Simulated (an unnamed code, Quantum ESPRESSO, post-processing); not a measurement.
# Gate doping of 1T-CdCl2, 1 layer, part 4 of 7

Wanted: induced charge and band edges of 1T-CdCl2, 1 layer beside a charged plate.

Quantum ESPRESSO 7.5; plane-wave DFT, PBE, GBRV ultrasoft pseudopotentials; geometry by the unnamed code with PAW datasets.

So far. Step 3 (Self-consistent run: neutral sheet, no gate): The run needed 15 iterations to bring the estimated error under 1e-07 Ry. Step 6 (Band structure: neutral sheet, no gate): Along this path the valence top lies at Γ and the conduction bottom at Γ. The valence levels at Γ and M lie only 0.03 eV apart, so strain, functional or spin-orbit coupling can change their order.

### Step 7. SCF with pw.x: charge -0.053 e against a gate

gate = .true. adds a charged plate at zgate that balances tot_charge; a barrier (block_1 to block_2, block_height) keeps the electrons off it, and dipfield leaves the far side free of field. Negative tot_charge adds electrons. The total energies that the log prints beside a gate are not used here.

Input file g1.in:

```
&control
  prefix = 'g1'
  outdir = './out'
  pseudo_dir = './pseudo'
  calculation = 'scf'
  tprnfor = .true.
  tefield = .true.
  dipfield = .true.
  gate = .true.
/
&system
  ibrav = 0
  nat = 3
  ntyp = 2
  ecutwfc = 40
  ecutrho = 200
  occupations = 'smearing'
  smearing = 'fd'
  degauss = 0.004
  edir = 3
  emaxpos = 0.231812
  eopreg = 0.01
  eamp = 0.0
  zgate = 0.243812
  block = .true.
  block_1 = 0.159739
  block_2 = 0.327885
  block_height = 2.0
  tot_charge = -0.053
  nbnd = 19
/
&electrons
  conv_thr = 1e-07
  mixing_beta = 0.4
  electron_maxstep = 120
  mixing_mode = 'local-TF'
  startingpot = 'file'
/
ATOMIC_SPECIES
  Cl  35.4500  cl_pbe_v1.4.uspp.F.UPF
  Cd  112.4140  cd_pbe_v1.uspp.F.UPF
CELL_PARAMETERS angstrom
  3.91500282318327 0.00000000000000 -0.00000000000000
  -1.95750141159163 3.39049190076451 0.00000000000000
  -0.00000000000000 0.00000000000000 23.78885438200000
ATOMIC_POSITIONS crystal
  Cl  0.666666666667 0.333333333333 0.439858430575
  Cd  -0.000000000000 -0.000000000000 0.499999984735
  Cl  0.333333333333 0.666666666667 0.560141584690
K_POINTS automatic
  12 12 1 0 0 0
```

The run is started by

```
cp -r out/g0.save out/g1.save
OMP_NUM_THREADS=1 mpirun -n 4 pw.x -nk 4 -in g1.in > g1.out
```

Log:

```text
[banner, memory and clock lines left out]
Program PWSCF v.7.5 starts
[citation notice left out]

[...]
Message from routine setup:
[...]
bravais-lattice index     =            0
     lattice parameter (alat)  =       7.3983  a.u.
     unit-cell volume          =    2130.9091 (a.u.)^3
     number of atoms/cell      =            3
     number of atomic types    =            2
     number of electrons       =        26.05
     number of Kohn-Sham states=           19
     kinetic-energy cutoff     =      40.0000  Ry
     charge density cutoff     =     200.0000  Ry
     scf convergence threshold =      1.0E-07
     mixing beta               =       0.4000
     number of iterations used =            8  local-TF  mixing
     Exchange-correlation= SLA  PW   PBE  PBE
                           (   1   4   3   4   0   0   0)

[...]
PseudoPot. # 1 for Cl read from file:
     ./pseudo/cl_pbe_v1.4.uspp.F.UPF
     Pseudo is Ultrasoft + core correction, Zval =  7.0
     Generated by new atomic code, or converted to UPF format
     Using radial grid of  909 points,  6 beta functions with:
                l(1) =   0
                l(2) =   0
                l(3) =   1
                l(4) =   1
                l(5) =   2
                l(6) =   2
     Q(r) pseudized with  8 coefficients,  rinner =    1.300   1.300   1.300
                                                       1.300   1.300

     PseudoPot. # 2 for Cd read from file:
     ./pseudo/cd_pbe_v1.uspp.F.UPF
     Pseudo is Ultrasoft + core correction, Zval = 12.0
     Generated by new atomic code, or converted to UPF format
     Using radial grid of  889 points,  6 beta functions with:
                l(1) =   0
                l(2) =   0
                l(3) =   1
                l(4) =   1
                l(5) =   2
                l(6) =   2
     Q(r) pseudized with  6 coefficients,  rinner =    1.000   1.000   1.000
                                                       1.000   1.000

     atomic species   valence    mass     pseudopotential
     Cl                7.00    35.45000     Cl( 1.00)
     Cd               12.00   112.41400     Cd( 1.00)

      6 Sym. Ops. (no inversion) found

                                    s                        frac. trans.

      isym =  1     identity

 cryst.   s( 1) = (     1          0          0      )
                  (     0          1          0      )
                  (     0          0          1      )

 cart.    s( 1) = (  1.0000000  0.0000000  0.0000000 )
                  (  0.0000000  1.0000000  0.0000000 )
                  (  0.0000000  0.0000000  1.0000000 )

      isym =  2     120 deg rotation - cryst. axis [0,0,1]

 cryst.   s( 2) = (     0          1          0      )
                  (    -1         -1          0      )
                  (     0          0          1      )

 cart.    s( 2) = ( -0.5000000 -0.8660254  0.0000000 )
                  (  0.8660254 -0.5000000  0.0000000 )
                  (  0.0000000  0.0000000  1.0000000 )

      isym =  3     120 deg rotation - cryst. axis [0,0,-1]

 cryst.   s( 3) = (    -1         -1          0      )
                  (     1          0          0      )
                  (     0          0          1      )

 cart.    s( 3) = ( -0.5000000  0.8660254  0.0000000 )
                  ( -0.8660254 -0.5000000  0.0000000 )
                  (  0.0000000  0.0000000  1.0000000 )

      isym =  4     inv. 180 deg rotation - cart. axis [1,0,0]

 cryst.   s( 4) = (    -1          0          0      )
                  (     1          1          0      )
                  (     0          0          1      )

 cart.    s( 4) = ( -1.0000000  0.0000000  0.0000000 )
                  (  0.0000000  1.0000000  0.0000000 )
                  (  0.0000000  0.0000000  1.0000000 )

      isym =  5     inv. 180 deg rotation - cryst. axis [0,1,0]

 cryst.   s( 5) = (     1          1          0      )
                  (     0         -1          0      )
                  (     0          0          1      )

 cart.    s( 5) = (  0.5000000  0.8660254  0.0000000 )
                  (  0.8660254 -0.5000000  0.0000000 )
                  (  0.0000000  0.0000000  1.0000000 )

      isym =  6     inv. 180 deg rotation - cryst. axis [1,1,0]

 cryst.   s( 6) = (     0         -1          0      )
                  (    -1          0          0      )
                  (     0          0          1      )

 cart.    s( 6) = (  0.5000000 -0.8660254  0.0000000 )
                  ( -0.8660254 -0.5000000  0.0000000 )
                  (  0.0000000  0.0000000  1.0000000 )

[...]
number of k points=    19  Fermi-Dirac smearing, width (Ry)=  0.0040
[...]
Dense  grid:   101795 G-vectors     FFT dimensions: (  36,  36, 216)

     Smooth grid:    72739 G-vectors     FFT dimensions: (  30,  30, 192)

     Adding charged plate to compensate the charge of the system - add_gatefield
     see PRB 89, 245406 (2014), works only for 2D systems perpendicular to z
                                i.e. 3rd lattice vector is (0,0,c)

        prefactor of the potential in [Ha a.u.]:    -0.007025
               position of the gate within cell:     0.24381
         ion-gate + gate-gate contribution to the total energy:    -3.091835
                         gate-gate contribution:     0.002790

[...]
Dipole               -0.3564 Ry au,         -0.9059 Debye
[...]
total energy              =    -184.29142347 Ry
     estimated scf accuracy    <       0.00014687 Ry

     iteration #  6     ecut=    40.00 Ry     beta= 0.40
[...]
[...]
------------------
[...]
negative rho (up, down):  5.565E-02 0.000E+00

[...]
Dipole               -0.3596 Ry au,         -0.9141 Debye
[...]
total energy              =    -184.29137911 Ry
     estimated scf accuracy    <       0.00009005 Ry

[...]
iteration # 11     ecut=    40.00 Ry     beta= 0.40
[...]
[...]
------------------
[...]
negative rho (up, down):  5.189E-02 0.000E+00

[...]
Dipole               -0.4240 Ry au,         -1.0778 Debye
[...]
total energy              =    -184.29127488 Ry
     estimated scf accuracy    <       0.00000121 Ry

     iteration # 12     ecut=    40.00 Ry     beta= 0.40
[...]
[...]
------------------
[...]
negative rho (up, down):  5.184E-02 0.000E+00

[...]
Dipole               -0.4241 Ry au,         -1.0779 Debye
[...]
total energy              =    -184.29127479 Ry
     estimated scf accuracy    <       0.00000086 Ry

     iteration # 13     ecut=    40.00 Ry     beta= 0.40
[...]
[...]
------------------
[...]
negative rho (up, down):  5.168E-02 0.000E+00

[...]
Dipole               -0.4250 Ry au,         -1.0802 Debye
[...]
total energy              =    -184.29127485 Ry
     estimated scf accuracy    <       0.00000044 Ry

     iteration # 14     ecut=    40.00 Ry     beta= 0.40
[...]
[...]
------------------
[...]
negative rho (up, down):  5.165E-02 0.000E+00

[...]
Dipole               -0.4260 Ry au,         -1.0827 Debye
[...]
End of self-consistent calculation

          k = 0.0000 0.0000 0.0000 (  9157 PWs)   bands (ev):

   -18.6571 -18.1090 -11.5202 -11.5202 -11.3334 -11.1333 -11.1333  -7.7022
    -5.8114  -5.8100  -5.8100  -5.2507  -5.2507  -1.3996   0.9405   2.4233
     2.8693   3.7040   3.9324

     occupation numbers
     1.0000   1.0000   1.0000   1.0000   1.0000   1.0000   1.0000   1.0000
     1.0000   1.0000   1.0000   1.0000   1.0000   0.9614   0.0000   0.0000
     0.0000   0.0000   0.0000

          k = 0.0000 0.0962 0.0000 (  9147 PWs)   bands (ev):

   -18.6321 -18.1069 -11.5076 -11.5005 -11.3185 -11.1395 -11.1345  -7.7254
    -5.9709  -5.8622  -5.7791  -5.3867  -5.2571  -1.2183   1.1642   2.4951
     2.9368   3.5199   3.8115

     occupation numbers
     1.0000   1.0000   1.0000   1.0000   1.0000   1.0000   1.0000   1.0000
     1.0000   1.0000   1.0000   1.0000   1.0000   0.4714   0.0000   0.0000
     0.0000   0.0000   0.0000

[...]
the Fermi energy is    -1.2245 ev

!    total energy              =    -184.29127488 Ry
     estimated scf accuracy    <       0.00000009 Ry
     smearing contrib. (-TS)   =      -0.00024953 Ry
     internal energy E=F+TS    =    -184.29102535 Ry

     The total energy is F=E-TS. E is the sum of the following terms:
     one-electron contribution =    -964.86693049 Ry
     hartree contribution      =     492.01912935 Ry
     xc contribution           =     -58.31527133 Ry
     ewald contribution        =     349.96281168 Ry
     electric field correction =       0.00107004 Ry
     gate field correction     =      -3.09183460 Ry

     convergence has been achieved in  14 iterations

     negative rho (up, down):  5.165E-02 0.000E+00

     Forces acting on atoms (cartesian axes, Ry/au):

     atom    1 type  1   force =     0.00000000    0.00000000   -0.00729723
     atom    2 type  2   force =     0.00000000    0.00000000    0.00673860
     atom    3 type  1   force =     0.00000000    0.00000000    0.00055863
     The non-local contrib.  to forces
     atom    1 type  1   force =     0.00000000    0.00000000    0.12629975
     atom    2 type  2   force =     0.00000000    0.00000000   -0.01214592
     atom    3 type  1   force =     0.00000000   -0.00000000   -0.15934941
     The ionic contribution  to forces
     atom    1 type  1   force =    -0.00000000    0.00000000  -25.50515772
     atom    2 type  2   force =     0.00000000    0.00000000   -0.00000443
     atom    3 type  1   force =     0.00000000   -0.00000000   25.50516215
     The local contribution  to forces
     atom    1 type  1   force =    -0.00000000    0.00000000   25.28009746
     atom    2 type  2   force =     0.00000000    0.00000000   -0.12174246
     atom    3 type  1   force =     0.00000000   -0.00000000  -25.41887165
     The core correction contribution to forces
     atom    1 type  1   force =     0.00000000   -0.00000000   -0.00249692
     atom    2 type  2   force =     0.00000000    0.00000000   -0.00068275
     atom    3 type  1   force =    -0.00000000    0.00000000    0.00336802
     The Hubbard contrib.    to forces
     atom    1 type  1   force =     0.00000000    0.00000000    0.00000000
     atom    2 type  2   force =     0.00000000    0.00000000    0.00000000
     atom    3 type  1   force =     0.00000000    0.00000000    0.00000000
     The SCF correction term to forces
     atom    1 type  1   force =     0.00000000    0.00000000   -0.00059360
     atom    2 type  2   force =     0.00000001    0.00000001   -0.00078643
     atom    3 type  1   force =     0.00000000   -0.00000000   -0.00064367

     Gate contribution to forces:
     atom    1 type  1   force =     0.00000000    0.00000000    0.05978999
     atom    2 type  2   force =     0.00000000    0.00000000    0.08221661
     atom    3 type  1   force =     0.00000000    0.00000000    0.03612938

     Total force =     0.009948     Total SCF correction =     0.001177
     SCF correction compared to forces is large: reduce conv_thr to get better values

[...]
```

Read from the output:

| Property | Result |
| --- | --- |
| Fermi energy | -1.224 eV |

The run needed 14 iterations to bring the estimated error under 1e-07 Ry.

### Step 8. Density by pp.x

Input file g1.rho.in:

```
&inputpp
  prefix = 'g1'
  outdir = './out'
  filplot = 'g1.rho.dat'
  plot_num = 0
/
```

The run is started by

```
OMP_NUM_THREADS=1 mpirun -n 4 pp.x -in g1.rho.in > g1.rho.out
```

This step gave:

| Quantity | Value |
| --- | --- |
| electrons by integration | 26.05 e |

The density integrates to 26.053 electrons, as the 26.05 of the input ask.

### Step 9. Potential by pp.x

The potential should show the barrier, the kink at the plate, the step of the dipole correction and a flat far side.

Input file g1.pot.in:

```
&inputpp
  prefix = 'g1'
  outdir = './out'
  filplot = 'g1.pot.dat'
  plot_num = 11
/
```

The run is started by

```
OMP_NUM_THREADS=1 mpirun -n 4 pp.x -in g1.pot.in > g1.pot.out
```

Log:

```text
[banner, memory and clock lines left out]
Program POST-PROC v.7.5 starts
[citation notice left out]

[...]
./out/g1.save/

[...]
negative rho (up, down):  5.165E-02 0.000E+00

     Adding external electric field

     Computed dipole along edir(3) :
        Dipole               -0.4260 Ry au,         -1.0827 Debye
        Dipole field         -0.0025 Ry au,

        Potential amp.        0.2236 Ry
        Total length         44.5049 bohr

     Calling punch_plot, plot_num =  11

     Adding external electric field

     Computed dipole along edir(3) :
        Dipole               -0.4260 Ry au,         -1.0827 Debye
        Dipole field         -0.0025 Ry au,

        Potential amp.        0.2236 Ry
        Total length         44.5049 bohr

     Writing data to file  g1.pot.dat
     Message from routine chdens:
     namelist plot not found or invalid, exiting
```

Electrostatic potential energy of an electron, with the sawtooth; zero at the Fermi level. Potential energy, planar mean against z:

| z (Å) | potential energy, planar mean (eV) |
| --- | --- |
| 0.0 | 4.13 |
| 0.5 | 4.13 |
| 1.0 | 4.13 |
| 1.5 | 4.13 |
| 2.0 | 4.13 |
| 2.5 | 4.13 |
| 3.0 | 4.13 |
| 3.5 | 4.13 |
| 4.0 | 25.7 |
| 4.5 | 31.3 |
| 5.0 | 31.3 |
| 5.5 | 31.3 |
| 6.0 | 28.4 |
| 6.5 | 28.8 |
| 7.0 | 29.1 |
| 7.5 | 29.1 |
| 8.0 | 2.64 |
| 8.5 | 2.96 |
| 9.0 | 3.10 |
| 9.5 | 2.25 |
| 10.0 | -3.35 |
| 10.5 | -10.8 |
| 11.0 | -5.59 |
| 11.5 | -6.77 |
| 12.0 | -8.10 |
| 12.5 | -5.49 |
| 13.0 | -7.98 |
| 13.5 | -8.94 |
| 14.0 | 0.490 |
| 14.5 | 3.43 |
| 15.0 | 4.00 |
| 15.5 | 4.10 |
| 16.0 | 4.12 |
| 16.5 | 4.13 |
| 17.0 | 4.13 |
| 17.5 | 4.13 |
| 18.0 | 4.13 |
| 18.5 | 4.13 |
| 19.0 | 4.13 |
| 19.5 | 4.13 |
| 20.0 | 4.13 |
| 20.5 | 4.13 |
| 21.0 | 4.13 |
| 21.5 | 4.13 |
| 22.0 | 4.13 |
| 22.5 | 4.13 |
| 23.0 | 4.13 |
| 23.5 | 4.13 |

### Step 10. Induced charge

Table of planar mean by z:

z (Å), planar mean (e/Å³) and a bar from the least value:
```
        5    0.00000 #
        6    0.00000 #
        7   -0.00002 #
        8    0.00002 ##
        9    0.00132 #######################
       10    0.00179 ##############################
       11    0.00050 #########
       12    0.00021 #####
       13    0.00048 #########
       14   -0.00008 
       15    0.00006 ##
       16    0.00002 ##
       17    0.00000 #
       18    0.00000 #
       19    0.00000 #
```

The running integral, electrons below z by z:

z (Å), running integral, electrons below z (e/Å²) and a bar from the least value:
```
        6    0.00000 
        7   -0.00001 
        8   -0.00005 
        9    0.00052 ####
       10    0.00271 ####################
       11    0.00356 ###########################
       12    0.00351 ##########################
       13    0.00393 ##############################
       14    0.00392 #############################
       15    0.00395 ##############################
       16    0.00398 ##############################
       17    0.00399 ##############################
       18    0.00399 ##############################
       19    0.00399 ##############################
       20    0.00399 ##############################
       21    0.00399 ##############################
       22    0.00399 ##############################
       23    0.00399 ##############################
```

[end of part 4 of 7]

[Logs are printed without paths, hosts, clocks, repeated set-up lines and the standing remarks that a program may print on its own settings, such as how far it seeks lower states.]

[Hosts, paths, dates, database ids (printed as entryN), source tags and the programs' standing remarks are cut or masked in the printed files.]

[Maps of the electrostatic potential energy from the unnamed code leave out the sawtooth potential of an applied field or a dipole correction, so their vacuum need not be flat; planar profiles and work functions include it.]
